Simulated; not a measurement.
**CsNa (built on the sites of a database entry of LiAg): cost and accuracy of phonon frequencies**

Which level is worth its cost for the vibrations of CsNa (built on the sites of a database entry of LiAg)?

Main program and level: unnamed code; DFT PBEsol, scalar-relativistic, plane waves, PAW, in the first sound run; inputs show where later runs differ.

The structure was built from a prototype and need not be the compound's stable phase.

**1. The structure**

The structure is cubic, space group Pm-3m (No. 221). Conventional cell: a = 4.494 Å, b = 4.494 Å, c = 4.494 Å, α = 90.00°, β = 90.00°, γ = 90.00°. Nearest to Cs lie 8 Na at 3.89 Å. Na has 8 Cs at 3.89 Å nearest. Farther neighbours are not listed.

**2. Bringing the structure to rest, k-mesh 10×10×10**

The cell and atoms are relaxed, since residual forces and stress would shift the frequencies.

File input.yaml:

```yaml
crystal:
  lattice:
    - [4.49449, 0.0, 0.0]
    - [0.0, 4.49449, 0.0]
    - [0.0, 0.0, 4.49449]
  atoms:
    - { symbol: Cs, position: [0.0, 0.0, 0.0] }
    - { symbol: Na, position: [0.5, 0.5, 0.5] }
kpoints:
  mp_grid: { grid: [10, 10, 10] }
hamiltonian:
  xc: pbesol
scf:
  occupations: { method: gaussian, width: 0.1 }
output:
  forces: true
  stress: true
  eigenvalues: true
  write_density: true
  write_potential: true
  elf: true
  volumetric_format: npy
relax:
  adjacent_minimum: "off"
  f_tol: 0.005
  max_steps: 80
  cell: { stress_tol: 0.05 }
```

Command:

```sh
> dft run input.yaml --threads 8 --pin off --max-ram 14336MiB --backend cpu --events-out ev --progress --plain --runs-dir out
```

Numbers of over 12 decimals in the logs are rounded to 6 here.

Output:

```text
Engine: dft, aarch64-unknown-linux-gnu
Pseudopotentials: kind: paw
Pseudopotential: Cs, paw, valence charge 9, recommended cutoff 420 eV (normal), Cs.paw
Pseudopotential: Na, paw, valence charge 9, recommended cutoff 420 eV (normal), Na.paw
Functional definition: PBEsol
  exchange = pbesol_x
  correlation = pbesol_c
Crystal: 2 atoms, lattice volume = 90.791 Å³
Basis set: ecut = 420 eV, 1791 PW (Γ), exchange–correlation on 64×64×64 points (8 copies of the dense FFT grid, shifted against one another)
Bands: 13, of which v1, the nominal top of the filled ones, is band 9 counted from 1 (8 counted from 0)
Symmetry: 48 space group operations
Space group: Pm-3m (ITA 221), of the structure as read, at distance tolerance 4.5e-5 Å
k-points: 56 of 1000
Non-local potential: Cs, projectors of the file, l = 0: 3, l = 1: 2, l = 2: 2, l = 3: 2
Non-local potential: Na, projectors of the file, l = 0: 3, l = 1: 2, l = 2: 1
PAW form: soft (Blöchl's): semilocal exchange-correlation on the pseudo side does not see the compensation charge
PAW frozen core: Cs, regenerated for the run's functional, and the local potential with it (the file was generated under x = pbe(κ = 0.804, μ = 0.219515), c = pbe(β = 0.066725))
PAW frozen core: Na, regenerated for the run's functional, and the local potential with it (the file was generated under x = pbe(κ = 0.804, μ = 0.219515), c = pbe(β = 0.066725))
PAW one-centre angular grid: Cs, 194 points (default); XC on 64 Gauss nodes
PAW one-centre angular grid: Na, 110 points (default); XC on 64 Gauss nodes
Initial density: superposition of atomic densities (neutral atoms: chi_scale 0, normalization atom), corrected by the library's trained network
Initial wavefunctions: pseudopotential atomic-orbital guess
Functional: x = pbesol(κ = 0.804, μ = 0.123457), c = pbesol(β = 0.046)
SCF iter   1: F=—  HF=-7061.378111 eV  |F-HF|=—  |Δ(HF+E_count)|=         —  Δρ=2.26e-3  dr2=8.69e-3  ethr=1.77e-3  ⟨swp⟩=6.1  Hψ=4404  notcnv=0
preconditioner: auto → Resta (q_TF=auto, 2.083 Å⁻¹)  ε∞=2.3  [insulator: Δε(μ)=0.114 eV  Ē_g=9.828 eV  σ=0.100 eV  W_gap=0.56  n_scr=18 (ndim 8)  ℏωp=11.0 eV  f_vac=0.000  D(μ)=0.85/eV (n_scr^D=0)  ε∞_Penn≈2.3]
SCF iter   2: F=—  HF=-7061.376334 eV  |F-HF|=—  |Δ(HF+E_count)|=   1.78e-3  Δρ=1.23e-3  dr2=3.30e-3  ethr=4.83e-5  ⟨swp⟩=1.1  Hψ=1181  notcnv=0
SCF iter   3: F=—  HF=-7061.375637 eV  |F-HF|=—  |Δ(HF+E_count)|=   6.97e-4  Δρ=1.40e-4  dr2=2.81e-5  ethr=1.84e-5  ⟨swp⟩=1.9  Hψ=786  notcnv=0
SCF iter   4: F=—  HF=-7061.375607 eV  |F-HF|=—  |Δ(HF+E_count)|=   3.01e-5  Δρ=3.73e-5  dr2=1.03e-6  ethr=1.56e-7  ⟨swp⟩=2.7  Hψ=970  notcnv=0
iter 5 did not close the SCF: its close was put off for the readings that it lacked (scf_convergence_deferred on its scf_iter line)
SCF iter   5: F=-7061.375608 eV  HF=-7061.375608 eV  |F-HF|=6.42e-9  |Δ(HF+E_count)|=   7.50e-7  Δρ=6.12e-6  dr2=2.10e-8  ethr=5.75e-9  ⟨swp⟩=2.4  Hψ=1203  notcnv=0
SCF iter   6: F=-7061.375608 eV  HF=-7061.375608 eV  |F-HF|=7.24e-10  |Δ(HF+E_count)|=   1.44e-8  Δρ=1.71e-6  dr2=1.31e-9  ethr=1.17e-10  ⟨swp⟩=5.9  Hψ=4698  notcnv=0
SCF 1 converged in 6 iterations: F = -7061.375608 eV  dr2 = 1.31e-9
  greatest PAW one-centre occupation: 0.999 electrons in one spin orbital (limit 2), on the Na atom at site 1 (counted from 0), in its partial waves of l = 0
relax step   1: F+E_penalty+E_count = -7061.37560753 eV  Δ(F+E_penalty+E_count) = +0.000e0 eV  max|allowed force component| = 1.074e-28 eV/Å  Δτ_max = 0.0000 Å  P = +2.557 GPa  Ω = 90.791 Å³  (6 SCF iters, dr2 threshold 1.00e-7 eV, accepted)
Crystal: 2 atoms, lattice volume = 97.400 Å³
Basis set: ecut = 420 eV, 1935 PW (Γ), exchange–correlation on 64×64×64 points (8 copies of the dense FFT grid, shifted against one another)
Initial density: handed on by an earlier stage of this run
Initial wavefunctions: those handed on with the density
iter 1 solved again at ethr=7.14e-6 eV; its pass at ethr=3.10e-3 eV (dr2=1.29e-3 eV) is discarded
SCF iter   1: F=—  HF=-7061.467014 eV  |F-HF|=—  |Δ(HF+E_count)|=         —  Δρ=8.57e-4  dr2=1.52e-3  ethr=7.14e-6  ⟨swp⟩=2.2  Hψ=5606  notcnv=0
preconditioner: auto → Kerker (q_TF=auto, 2.059 Å⁻¹)  [metal: Δε(μ)=0.042 eV  Ē_g=9.835 eV  σ=0.100 eV  W_gap=0.23  n_scr=18 (ndim 8)  ℏωp=10.6 eV  f_vac=0.000  D(μ)=0.92/eV (n_scr^D=0)]
SCF iter   2: F=—  HF=-7061.466654 eV  |F-HF|=—  |Δ(HF+E_count)|=   3.59e-4  Δρ=5.28e-4  dr2=7.00e-4  ethr=7.14e-6  ⟨swp⟩=1.5  Hψ=939  notcnv=0
SCF iter   3: F=—  HF=-7061.466419 eV  |F-HF|=—  |Δ(HF+E_count)|=   2.36e-4  Δρ=1.63e-4  dr2=5.78e-5  ethr=3.89e-6  ⟨swp⟩=2.1  Hψ=921  notcnv=0
SCF iter   4: F=—  HF=-7061.466370 eV  |F-HF|=—  |Δ(HF+E_count)|=   4.89e-5  Δρ=7.42e-5  dr2=1.15e-5  ethr=3.21e-7  ⟨swp⟩=2.6  Hψ=1233  notcnv=0
SCF iter   5: F=—  HF=-7061.466367 eV  |F-HF|=—  |Δ(HF+E_count)|=   2.22e-6  Δρ=1.83e-5  dr2=7.79e-7  ethr=6.37e-8  ⟨swp⟩=2.0  Hψ=812  notcnv=0
SCF iter   6: F=-7061.466367 eV  HF=-7061.466367 eV  |F-HF|=1.27e-9  |Δ(HF+E_count)|=   1.98e-7  Δρ=4.74e-6  dr2=4.28e-8  ethr=1.11e-9  ⟨swp⟩=9.4  Hψ=5328  notcnv=0
SCF 2 converged in 6 iterations: F = -7061.466367 eV  dr2 = 4.28e-8
  Residual-converged pass: ⟨swp⟩=1.0  Hψ=953  notcnv=0  max |occ|·‖R‖ = 6.9e-9 eV (tolerance 1.0e-8 eV)  dr2=4.28e-8  dr2_onsite=2.55e-10  max |Δocc| = 1.7e-10
relax step   2: F+E_penalty+E_count = -7061.46636726 eV  Δ(F+E_penalty+E_count) = -9.076e-2 eV  max|allowed force component| = 2.005e-30 eV/Å  Δτ_max = 0.0000 Å  P = +1.868 GPa  Ω = 97.400 Å³  energy of the carried Pulay correction = -4.244e-5 eV  (6 SCF iters, dr2 threshold 2.00e-7 eV, accepted)
Crystal: 2 atoms, lattice volume = 111.988 Å³
Basis set: ecut = 420 eV, 2109 PW (Γ), exchange–correlation on 64×64×64 points (8 copies of the dense FFT grid, shifted against one another)
iter 1 solved again at ethr=2.16e-5 eV; its pass at ethr=3.10e-3 eV (dr2=3.89e-3 eV) is discarded
SCF iter   1: F=—  HF=-7061.584432 eV  |F-HF|=—  |Δ(HF+E_count)|=         —  Δρ=1.36e-3  dr2=4.54e-3  ethr=2.16e-5  ⟨swp⟩=2.2  Hψ=5924  notcnv=0
preconditioner: auto → Kerker (q_TF=auto, 2.012 Å⁻¹)  [metal: Δε(μ)=0.078 eV  Ē_g=2.741 eV  σ=0.100 eV  W_gap=0.42  n_scr=18 (ndim 8)  ℏωp=5.0 eV  f_vac=0.000  D(μ)=0.83/eV (n_scr^D=0)]
SCF iter   2: F=—  HF=-7061.583453 eV  |F-HF|=—  |Δ(HF+E_count)|=   9.79e-4  Δρ=8.53e-4  dr2=2.21e-3  ethr=2.16e-5  ⟨swp⟩=1.1  Hψ=781  notcnv=0
SCF iter   3: F=—  HF=-7061.582764 eV  |F-HF|=—  |Δ(HF+E_count)|=   6.89e-4  Δρ=2.95e-4  dr2=2.14e-4  ethr=1.23e-5  ⟨swp⟩=2.0  Hψ=943  notcnv=0
SCF iter   4: F=—  HF=-7061.582724 eV  |F-HF|=—  |Δ(HF+E_count)|=   3.98e-5  Δρ=1.33e-4  dr2=5.02e-5  ethr=1.19e-6  ⟨swp⟩=2.3  Hψ=1152  notcnv=0
SCF iter   5: F=—  HF=-7061.582744 eV  |F-HF|=—  |Δ(HF+E_count)|=   1.96e-5  Δρ=3.19e-5  dr2=3.11e-6  ethr=2.79e-7  ⟨swp⟩=2.0  Hψ=801  notcnv=0
SCF iter   6: F=-7061.582743 eV  HF=-7061.582743 eV  |F-HF|=6.12e-9  |Δ(HF+E_count)|=   6.71e-7  Δρ=8.71e-6  dr2=1.67e-7  ethr=1.11e-9  ⟨swp⟩=7.8  Hψ=5640  notcnv=0
SCF 3 converged in 6 iterations: F = -7061.582743 eV  dr2 = 1.67e-7
relax step   3: F+E_penalty+E_count = -7061.58274324 eV  Δ(F+E_penalty+E_count) = -1.164e-1 eV  max|allowed force component| = 7.354e-30 eV/Å  Δτ_max = 0.0000 Å  P = +0.774 GPa  Ω = 111.988 Å³  energy of the carried Pulay correction = -1.264e-4 eV  (6 SCF iters, dr2 threshold 2.00e-7 eV, accepted)
[...]
relax step   4: F+E_penalty+E_count = -7061.61732624 eV  Δ(F+E_penalty+E_count) = -3.458e-2 eV  max|allowed force component| = 2.128e-30 eV/Å  Δτ_max = 0.0000 Å  P = +0.097 GPa  Ω = 125.229 Å³  energy of the carried Pulay correction = -1.929e-4 eV  (5 SCF iters, dr2 threshold 2.00e-7 eV, accepted)
[...]
relax step   5: F+E_penalty+E_count = -7061.61798436 eV  Δ(F+E_penalty+E_count) = -6.581e-4 eV  max|allowed force component| = 7.346e-30 eV/Å  Δτ_max = 0.0000 Å  P = +0.002 GPa  Ω = 127.390 Å³  energy of the carried Pulay correction = -2.030e-4 eV  (5 SCF iters, dr2 threshold 2.36e-8 eV, accepted)
[...]
relax step   6: F+E_penalty+E_count = -7061.62685836 eV  Δ(F+E_penalty+E_count) = -8.874e-3 eV  max|allowed force component| = 9.023e-30 eV/Å  Δτ_max = 0.0000 Å  P = +0.146 GPa  Ω = 127.390 Å³  stress off target by 1.46e-1 GPa  SCF on the basis re-selected at this cell (its energy is not comparable with the rows above)  (7 SCF iters)
[...]
relax step   7: F+E_penalty+E_count = -7061.62882983 eV  Δ(F+E_penalty+E_count) = -1.971e-3 eV  max|allowed force component| = 8.480e-30 eV/Å  Δτ_max = 0.0000 Å  P = +0.042 GPa  Ω = 130.806 Å³  energy of the carried Pulay correction = -1.408e-5 eV  (5 SCF iters, dr2 threshold 5.32e-8 eV, accepted)
[...]
relax step   8: F+E_penalty+E_count = -7061.62902012 eV  Δ(F+E_penalty+E_count) = -1.903e-4 eV  max|allowed force component| = 3.438e-29 eV/Å  Δτ_max = 0.0000 Å  P = +0.002 GPa  Ω = 132.256 Å³  energy of the carried Pulay correction = -2.286e-5 eV  (6 SCF iters, accepted)
iter 1 solved again at ethr=8.63e-8 eV; its pass at ethr=3.10e-3 eV (dr2=1.55e-5 eV) is discarded
SCF iter   1: F=—  HF=-7061.629528 eV  |F-HF|=—  |Δ(HF+E_count)|=         —  Δρ=1.73e-4  dr2=9.78e-7  ethr=8.63e-8  ⟨swp⟩=3.1  Hψ=6947  notcnv=0
preconditioner: auto → Resta (q_TF=auto, 1.957 Å⁻¹)  ε∞=4.1  [insulator: Δε(μ)=0.109 eV  Ē_g=2.599 eV  σ=0.100 eV  W_gap=0.55  n_scr=18 (ndim 8)  ℏωp=4.6 eV  f_vac=0.000  D(μ)=0.74/eV (n_scr^D=0)  ε∞_Penn≈4.1]
SCF iter   2: F=—  HF=-7061.629162 eV  |F-HF|=—  |Δ(HF+E_count)|=   3.66e-4  Δρ=8.73e-5  dr2=2.11e-7  ethr=5.43e-9  ⟨swp⟩=2.1  Hψ=1011  notcnv=0
SCF iter   3: F=—  HF=-7061.629034 eV  |F-HF|=—  |Δ(HF+E_count)|=   1.28e-4  Δρ=7.17e-6  dr2=7.51e-9  ethr=1.17e-9  ⟨swp⟩=2.0  Hψ=1185  notcnv=0
SCF iter   4: F=—  HF=-7061.629033 eV  |F-HF|=—  |Δ(HF+E_count)|=   8.68e-7  Δρ=8.99e-7  dr2=2.09e-9  ethr=4.17e-11  ⟨swp⟩=2.0  Hψ=1158  notcnv=0
SCF iter   5: F=—  HF=-7061.629033 eV  |F-HF|=—  |Δ(HF+E_count)|=   3.49e-9  Δρ=2.78e-7  dr2=4.39e-10  ethr=1.16e-11  ⟨swp⟩=2.0  Hψ=1117  notcnv=0
SCF iter   6: F=-7061.629033 eV  HF=-7061.629033 eV  |F-HF|=0.00e0  |Δ(HF+E_count)|=  1.16e-10  Δρ=6.15e-8  dr2=1.52e-11  ethr=1.00e-12  ⟨swp⟩=4.5  Hψ=3243  notcnv=0
SCF 9 converged in 6 iterations: F = -7061.629033 eV  dr2 = 1.52e-11
relax step   9: F+E_penalty+E_count = -7061.62903312 eV  Δ(F+E_penalty+E_count) = -1.300e-5 eV  max|allowed force component| = 4.155e-29 eV/Å  Δτ_max = 0.0000 Å  P = +0.001 GPa  Ω = 132.256 Å³  stress off target by 1.39e-3 GPa  SCF on the basis re-selected at this cell (its energy is not comparable with the rows above)  (6 SCF iters)
basis re-selected at this cell: Δ(F+E_penalty+E_count) = -1.300e-5 eV, ΔP = -0.001 GPa vs the last step (what re-selecting the basis moved, of the pressure what is left beyond the Pulay correction that the steps carried, after the strain that the cell walked since its last selection, with what the two solves' SCF thresholds leave and, on support functions, any second-order correction that the steps lacked; it is no m [...]
SCF converged after 6 iterations
Free energy (F): -7061.629033 eV
Harris-Foulkes:  -7061.629033 eV  (|F-HF|=0.00e0)
Internal energy: -7061.625355 eV  (E = F + TS)
E sigma→0 (E₀):  -7061.627194 eV
Entropy (-TS):   -0.003678 eV (-1.839 meV/atom)
Fermi energy:    2.429500 eV
--- Per-component energies (eV) ---
  E_band       = -320.794204
  E_kinetic    = 261.580818
  E_local      = -1887.103547  (includes V_loc(G=0)·N_el)
  E_nonlocal   = 147.077734
  E_hartree    = 695.943478
  E_xc         = -209.153878
  E_vxc        = -173.229732  (∫ρ·V_xc dr)
  E_paw        = -5237.047937  (= ΣΔE_a)
  E_vpaw       = -61.006441  (= ΣTr[D̂ρ^β])
  E_aug_tail   = -0.000032  (compensation charges beyond the density's cutoff)
  E_ewald      = -833.120846
  E_core_change = 0.198854  (= ΣΔE_core)
  E_smearing   = -0.003678  (= −TS)
  E_closure    = -0.000000  (closes the sum)
  Σ components = -7061.629033   (vs F -7061.629033, Δ=0.00e0)
--- Forces (eV/Å), atoms counted from 1 ---
  atom   1  Cs    -0.00000000    -0.00000000     0.00000000
  atom   2  Na    -0.00000000     0.00000000     0.00000000
  max |Σ_I F_I| component: 8.52e-29 eV/Å
--- Stress (GPa, compression-positive) ---
        0.001388      -0.000000       0.000000
       -0.000000       0.001388      -0.000000
        0.000000      -0.000000       0.001388
  P = ⅓ Tr σ = 0.0014 GPa (0.014 kbar)
--- Band table (eV; the first three rows and the last of 56) ---
  k-point 0: bands = [... 5 lower, -7.6776, -7.6776, -7.6776, 0.2641, 3.9178, 3.9178, 6.2337, 6.2337]
  k-point 1: bands = [... 5 lower, -7.6930, -7.6762, -7.6762, 0.3413, 3.8681, 3.9603, 6.0007, 6.0007]
  k-point 2: bands = [... 5 lower, -7.7331, -7.6727, -7.6727, 0.5658, 3.6225, 4.0827, 5.6405, 5.6405]
  k-point 55: bands = [... 5 lower, -7.7903, -7.7903, -7.7903, 3.0847, 3.0847, 3.0847, 4.1622, 5.8081]
--- Relaxed structure (7 steps of the walk, 7 accepted, 2 SCFs on fresh bases) ---
  F+E_penalty+E_count = -7061.62903312 eV   max|allowed force component| = 4.155e-29 eV/Å   (the final SCF, on the basis selected at the relaxed cell)
  cell:  # Å, volume = 132.2562 Å³
    - [5.094936, 0, 0]
    - [0, 5.094936, 0]
    - [0, 0, 5.094936]
  atoms:
    - { symbol: Cs, position: [0, 0, 0] }
    - { symbol: Na, position: [0.500000, 0.500000, 0.500000] }
```

The job ended after 5.8 s (8 threads of Arm Neoverse V2, shared host; peak memory 0.54 GiB; 39 s of CPU time).

The steps of the relaxation:

```
step  energy less that of the first step (eV)  largest force component (eV/Å)  pressure (GPa)  volume (Å³)
   1                                   0.0000                          0.0000            2.56        90.79
   2                                  -0.0908                          0.0000            1.87        97.40
   3                                  -0.2071                          0.0000            0.77       111.99
   4                                  -0.2417                          0.0000            0.10       125.23
   5                                  -0.2424                          0.0000            0.00       127.39
  6*                                  -0.2512                          0.0000            0.15       127.39
   7                                  -0.2532                          0.0000            0.04       130.81
   8                                  -0.2534                          0.0000            0.00       132.26
  9*                                  -0.2534                          0.0000            0.00       132.26
```

Relaxation steps marked * repeat the geometry before them on a plane-wave basis chosen anew for their cell, so energy and pressure can jump there.

Forces are held to the 48 operations that the run works with; a distortion that breaks them can't arise in this run.

```
     cell as run  before  after   change
           a (Å)   4.494  5.095  +13.4 %
           b (Å)   4.494  5.095  +13.4 %
           c (Å)   4.494  5.095  +13.4 %
volume (Å³/atom)   45.40  66.13  +45.7 %
```

Final coordinates:

```xyz
2
Lattice="5.0949 0.0000 0.0000 0.0000 5.0949 0.0000 0.0000 0.0000 5.0949" Properties=species:S:1:pos:R:3 pbc="T T T"
Cs    0.0000    0.0000    0.0000
Na    2.5475    2.5475    2.5475
```

Numbers from this step:

| Item | Value |
| --- | --- |
| pressure | 0.001388 GPa |
| volume per atom | 66.13 Å³ |
| gap on the k-mesh | 0 eV |

ELF in the ac plane at fractional y = 0.500, with atoms of Na within 0.2 Å of it. It is the smooth field of the valence electrons, not physical close to the nuclei.

Values, 13 rows by 14 columns, each cell a mean:
```
0.04 0.05 0.10 0.21 0.37 0.51 0.58 0.60 0.56 0.45 0.30 0.15 0.07 0.04
0.07 0.09 0.18 0.33 0.49 0.59 0.61 0.60 0.60 0.56 0.42 0.25 0.13 0.08
0.15 0.21 0.34 0.48 0.49 0.34 0.21 0.19 0.26 0.42 0.51 0.42 0.27 0.17
0.31 0.39 0.51 0.46 0.19 0.05 0.04 0.05 0.04 0.09 0.31 0.52 0.46 0.34
0.47 0.54 0.56 0.25 0.05 0.15 0.43 0.50 0.31 0.07 0.10 0.42 0.58 0.50
0.56 0.61 0.51 0.14 0.08 0.46 0.54 0.44 0.58 0.26 0.05 0.30 0.61 0.58
0.57 0.62 0.50 0.12 0.11 0.52 0.44 0.27 0.56 0.32 0.05 0.27 0.61 0.60
0.52 0.58 0.54 0.18 0.06 0.33 0.58 0.58 0.52 0.16 0.07 0.35 0.60 0.55
0.40 0.47 0.55 0.36 0.09 0.05 0.17 0.22 0.11 0.05 0.18 0.49 0.53 0.43
0.22 0.29 0.43 0.51 0.35 0.14 0.07 0.06 0.09 0.22 0.45 0.49 0.36 0.25
0.10 0.14 0.25 0.41 0.53 0.53 0.46 0.43 0.49 0.55 0.49 0.33 0.19 0.11
0.05 0.07 0.13 0.26 0.43 0.56 0.62 0.63 0.60 0.51 0.35 0.19 0.09 0.05
0.03 0.04 0.09 0.19 0.34 0.48 0.56 0.57 0.53 0.42 0.27 0.13 0.06 0.04
```
Columns run along a (5.1 Å), rows up along c (5.1 Å). Atoms in or near the plane, at fractional coordinates: Na at (0.50, 0.50).

Electrostatic potential energy in the ac plane at fractional y = 0.500, with atoms of Na within 0.2 Å of it. With pseudopotentials it is smooth inside the atoms' cores, unlike the true potential.

Ten even steps from '_' (-44 eV) to '@' (5 eV), each cell a mean:
```
@@@@@@@@@@@@@@@@@@@@@@@@@@@@
@@@@@@@@@@@@@@@@@@@@@@@@@@@@
@@@@@@@@@@@@@@@@@@@@@@@@@@@@
@@@@@@@@@@@@@@%%@@@@@@@@@@@@
@@@@@@@@@@%%**++##%%@@@@@@@@
@@@@@@@@%%**____::##@@@@@@@@
@@@@@@@@%%++____..##@@@@@@@@
@@@@@@@@@@##--::++%%@@@@@@@@
@@@@@@@@@@%%%%%%%%@@@@@@@@@@
@@@@@@@@@@@@@@@@@@@@@@@@@@@@
@@@@@@@@@@@@@@@@@@@@@@@@@@@@
@@@@@@@@@@@@@@@@@@@@@@@@@@@@
@@@@@@@@@@@@@@@@@@@@@@@@@@@@
```
Columns run along a (5.1 Å; values clipped at the 3rd and 97th percentile), rows up along c (5.1 Å). Atoms in or near the plane, at fractional coordinates: Na at (0.50, 0.50).

Valence density in the ac plane at fractional y = 0.500, with atoms of Na within 0.2 Å of it. It is the smooth field of the valence electrons, not physical close to the nuclei.

Ten steps, logarithmic in the rise over the least value, from '0' (0 e/Å³) to '9' (17 e/Å³), each cell a mean:
```
00000000000000
00000000000000
00000000000000
00000000000000
00000134200000
00000489620000
00001599730000
00000267510000
00000011100000
00000000000000
00000000000000
00000000000000
00000000000000
```
Columns run along a (5.1 Å), rows up along c (5.1 Å). Atoms in or near the plane, at fractional coordinates: Na at (0.50, 0.50).

In this step the volume went from 45.40 to 66.13 Å³/atom.

**3. Bringing the structure to rest, k-mesh 8×8×8**

The relaxation is repeated from its end, on the mesh and smearing that suit the cell and gap now reached.

input.yaml, the sections that differ from step 2:

```yaml
crystal:
  lattice:
    - [5.0949359992, 0.0, 0.0]
    - [0.0, 5.0949359992, 0.0]
    - [0.0, 0.0, 5.0949359992]
  atoms:
    - { symbol: Cs, position: [0.0, 0.0, 0.0] }
    - { symbol: Na, position: [0.5, 0.5, 0.5] }
kpoints:
  mp_grid: { grid: [8, 8, 8] }
output:
  forces: true
  stress: true
  eigenvalues: true
# hamiltonian, scf, relax: as in step 2
```

Output:

```text
[...]
Crystal: 2 atoms, lattice volume = 132.256 Å³
Basis set: ecut = 420 eV, 2553 PW (Γ), exchange–correlation on 72×72×72 points (8 copies of the dense FFT grid, shifted against one another)
Bands: 13, of which v1, the nominal top of the filled ones, is band 9 counted from 1 (8 counted from 0)
Symmetry: 48 space group operations
[...]
k-points: 35 of 512
[...]
k-point 34: bands = [... 5 lower, -7.7929, -7.7929, -7.7929, 3.0850, 3.0850, 3.0850, 4.1641, 5.8085]
--- Relaxed structure (1 steps of the walk, 1 accepted, 1 SCFs on fresh bases) ---
[...]
cell:  # Å, volume = 132.2562 Å³
    - [5.0949359992, 0.0, 0.0]
    - [0.0, 5.0949359992, 0.0]
    - [0.0, 0.0, 5.0949359992]
  atoms:
    - { symbol: Cs, position: [0.0, 0.0, 0.0] }
    - { symbol: Na, position: [0.5, 0.5, 0.5] }
[key lines of the parts left out:]
SCF converged after 5 iterations
Free energy (F): -7061.630388 eV
Fermi energy:    2.418011 eV
P = ⅓ Tr σ = 0.0041 GPa (0.041 kbar)
```

It took 1.2 s on 8 threads; peak memory 0.49 GiB.

Little changed from the start: no atom moved by 0.005 Å and no cell edge by 0.1 %.

Numbers from this step:

```
pressure : 0.004121 GPa
```

In this step the volume went from 66.13 to 66.13 Å³/atom.

[end of part 1 of 4]

[Logs are printed without paths, hosts, clocks, repeated set-up lines and the standing remarks that a program may print on its own settings, such as how far it seeks lower states.]

[Hosts, paths, dates, database ids (printed as entryN), source tags and the programs' standing remarks are cut or masked in the printed files.]
